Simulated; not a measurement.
# Ti2CO2/Ti2CO2 (MXene multilayer): band gap by G0W0 on PBE, part 3 of 3

Aim: the quasiparticle gap of Ti2CO2/Ti2CO2 (MXene multilayer), starting from PBE.

PBE, then G0W0 on it, plane waves, PAW. Known limits of the many-body steps: not at the basis limit; coarse mesh for a sheet.

So far. Step 3 (The PBE band structure): The gap is indirect, with the least direct gap 0.45 eV higher. Step 4 (The quasiparticle correction): The gap on the mesh goes from 0.21 eV to 1.00 eV, a correction of +0.79 eV. The program marks an edge row as in doubt. Between the two edge states, bare exchange in place of the xc potential would open the gap by 6.62 eV, and correlation takes back 5.83 eV.

### 5. Spin-orbit coupling

The many-body steps leave out spin-orbit coupling, so its effect is taken from a two-component run, with twice the bands.

This step: DFT, PBE with spin-orbit coupling, plane waves, PAW; PAW set soft_1.

input.yaml

```yaml
crystal:
  lattice:
    - [3.0123399061, 0.0, 0.0]
    - [-1.506169953, 2.6087628835, 0.0]
    - [0.0, 0.0, 45.7]
  atoms:
    - { symbol: C, position: [0.0, 0.0, 0.4251044445] }
    - { symbol: Ti, position: [0.3333333333, 0.6666666667, 0.4535659011] }
    - { symbol: Ti, position: [0.6666666667, 0.3333333333, 0.3966586647] }
    - { symbol: O, position: [0.6666666667, 0.3333333333, 0.4733208238] }
    - { symbol: O, position: [0.3333333333, 0.6666666667, 0.3766776185] }
    - { symbol: C, position: [0.0, 0.0, 0.5748955555] }
    - { symbol: Ti, position: [0.3333333333, 0.6666666667, 0.6033413353] }
    - { symbol: Ti, position: [0.6666666667, 0.3333333333, 0.5464340989] }
    - { symbol: O, position: [0.6666666667, 0.3333333333, 0.6233223815] }
    - { symbol: O, position: [0.3333333333, 0.6666666667, 0.5266791762] }
  periodic: [true, true, false]
kpoints:
  mp_grid: { grid: [9, 9, 1] }
  band_path:
    path: [[0.0, 0.0, 0.0], [0.5, 0.0, 0.0], [0.3333333333, 0.3333333333, 0.0]]
    npoints: 1
hamiltonian:
  xc: pbe
  pseudopotentials: { kind: paw_fr, paw: { folder: soft_1 } }
scf:
  occupations: { method: fermi_dirac, width: 0.02 }
  n_extra_bands: 14
magnetization:
  noncollinear: true
  spin_orbit: true
output:
  eigenvalues: true
  forces: true
  stress: true
  write_density: true
  write_potential: true
  elf: true
  volumetric_format: npy
```

Launch:

```bash
$ dft run input.yaml --threads 3 --pin off --max-ram 92160MiB --backend cuda --events-out ev --progress --plain --runs-dir out --devices 1 --max-vram 13GiB
```

Numbers of over 12 decimals in the logs are rounded to 6 here.

The program printed:

```text
[...]
GPUs: using 1 of 1 available (devices: 1).
[...]
non-collinear run that drives no moment, with spin-orbit: no starting moment large enough to seed its density (crystal.atoms[].spin), no starting occupations that ask for one, no magnetisation constraint and no magnetic field, so the semilocal B_xc is pinned to zero
[...]
GPU FFT provider: cuFFT
GPU libraries: cuBLAS 13.8.2, cuFFT 12.4.0, cuSOLVER 12.3.4
Crystal: 10 atoms, lattice volume = 359.133 Å³
Basis set: ecut = 420 eV, 6801 PW (Γ), exchange–correlation on 48×48×640 points (8 copies of the dense FFT grid, shifted against one another)
Bands: 94, of which v1, the nominal top of the filled ones, is band 80 counted from 1 (79 counted from 0)
Symmetry: 12 space group operations + 12 with time reversal
[...]
k-points: 12 of 81
Projection manifold: j_resolved (fully-relativistic pseudo-atomic orbitals)
[...]
GPU buffer pool allocated for 184320 grid points (all kernels)
[...]
SCF iter   1: F=—  HF=-12795.395079 eV  |F-HF|=—  |Δ(HF+E_count)|=         —  Δρ=1.20e-1  dr2=6.16e1  dr2_m=0.00e0 (ungated)  ethr=3.10e-3  |M|=0.00e0 ∫|m|=0.00e0 μB  |m|>n=0.0e0 m-floor=0.0e0 τ_xc=0.0e0  β_m=0.30  ⟨swp⟩=9.2  Hψ=3649  notcnv=0  defer=10
[...]
spin=Noncollinear: Resta preconditioning applied to the charge; magnetization (m_x, m_y, m_z) channels mix plain (no charge-response kernel on spin).
[...]
site 7: m = (+0.0000, +0.0000, +0.0000) μB, |m| = 0.0000 μB  (R = 0.81 Å)
  site 8: m = (+0.0000, +0.0000, +0.0000) μB, |m| = 0.0000 μB  (R = 0.81 Å)
  site 9: m = (+0.0000, +0.0000, +0.0000) μB, |m| = 0.0000 μB  (R = 0.81 Å)
Free energy (F): -12781.072771 eV
[...]
Internal energy: -12781.072625 eV  (E = F + TS)
E sigma→0 (E₀):  -12781.072698 eV
Entropy (-TS):   -0.000146 eV (-0.015 meV/atom)
Fermi energy:    -5.732612 eV
[...]
--- Forces (eV/Å), atoms counted from 1 ---
  atom   1  C     -0.00000000     0.00000000    -0.01435288
  atom   2  Ti     0.00000000    -0.00000000    -0.03076966
  atom   3  Ti     0.00000000     0.00000000    -0.12012630
  atom   4  O      0.00000000    -0.00000000     0.00536991
  atom   5  O      0.00000000     0.00000000    -0.05250267
  atom   6  C      0.00000000    -0.00000000     0.01435288
  atom   7  Ti     0.00000000    -0.00000000     0.12012630
  atom   8  Ti    -0.00000000     0.00000000     0.03076966
  atom   9  O      0.00000000    -0.00000000     0.05250267
  atom  10  O     -0.00000000     0.00000000    -0.00536991
  max |Σ_I F_I| component: 3.93e-17 eV/Å
--- 2D stress c σ (N/m, compression-positive) ---
        5.729543      -0.000000       0.000000
        0.000000       5.729543       0.000000
        0.000000       0.000000       0.000000
  P = ½ c Tr σ = 5.7295 N/m
--- Band table (eV; the first three rows and the last of 12) ---
  k-point 0: bands = [... 76 lower, -5.8383, -5.8383, -5.8208, -5.8208, -5.1893, -5.1893, -5.1875, -5.1875, ... 10 higher]
  k-point 1: bands = [... 76 lower, -6.5299, -6.5299, -6.5060, -6.5060, -5.0551, -5.0551, -4.9992, -4.9992, ... 10 higher]
  k-point 2: bands = [... 76 lower, -7.1007, -7.1007, -7.0498, -7.0498, -5.2661, -5.2661, -5.1523, -5.1523, ... 10 higher]
  k-point 11: bands = [... 76 lower, -8.6297, -8.6297, -8.6260, -8.6260, -4.6629, -4.6629, -4.6580, -4.6580, ... 10 higher]
[key lines of the parts left out:]
SCF converged after 14 iterations
Magnetization: |M| = 0.0000 μB,  M = (+0.0000, +0.0000, +0.0000) μB
```

Wall time 14 s (1 × NVIDIA H100 80GB HBM3 (shared by 6 runs) with 3 threads of AMD EPYC 7R13 (Zen 3), shared host); peak memory 1.4 GiB.

This step gave:

| Property | Result |
| --- | --- |
| gap | 0.1798 eV |
| valence top at | Γ |
| conduction bottom at | M |
| least direct gap | 0.6315 eV |
| cell height | 45.70 Å |
| thickness between outer atoms | 11.27 Å |
| ionisation potential (top face) | 5.821 eV |
| electron affinity (top face) | 5.641 eV |

The gap stands −0.01 eV against PBE.

With spin-orbit coupling the PBE gap goes from 0.188 eV to 0.180 eV, a change of −0.009 eV, read at the same corners and edge points and on the mesh. Added to the G0W0 gap, 0.980 eV (0.999 eV on the mesh, less 0.019 eV for edges off it), it gives 0.971 eV.

### 6. Outcome

```
PBE gap                              : 0.19 eV, indirect
G0W0 gap on the mesh                 : 1.00 eV, from k = Γ to k = (0.000, 0.444, 0.000)
G0W0 gap over the zone (rigid shift) : 0.98 eV
with the spin-orbit change           : 0.97 eV
GW settings                          : 9×9×1 mesh, 477 empty bands, screening to 70 eV, PAW set soft_1 files
known limits                         : not at the basis limit; coarse mesh for a sheet
```

G0W0 changes the gap by +0.79 eV, from 0.21 eV to 1.00 eV on the mesh: the valence edge shifts by +0.35 eV and the conduction edge by +1.14 eV on the run's own scale; in a sheet such absolute shifts are far from their band limit. Z is 0.68 and 0.66 at the edges. The GW step took 72 s, about 9.8 times the 7.4 s of the PBE step. Bands and cutoff are finite, so the gap is not at the basis limit. The miss can reach some tenths of an eV and take either sign; the mesh is an error of its own. The mesh in the plane is coarse for a sheet; gap and any exciton binding can still move on denser ones. The program marks a band-edge row as in doubt, so the gap is less sure than its digits.

[Paths, hosts, dates, memory and timing lines, banners, echoed tables and standing remarks are left out of the program output.]

[Logs are printed without paths, hosts, clocks, repeated set-up lines and the standing remarks that a program may print on its own settings, such as how far it seeks lower states.]

[Runs of the session that timed out or met a known fault of the program may be left out.]

[Cells called generated may have been cut or substituted from an entry of the Crystallography Open Database or the Materials Project.]

[Hosts, paths, dates, database ids (printed as entryN), source tags and the programs' standing remarks are cut or masked in the printed files.]
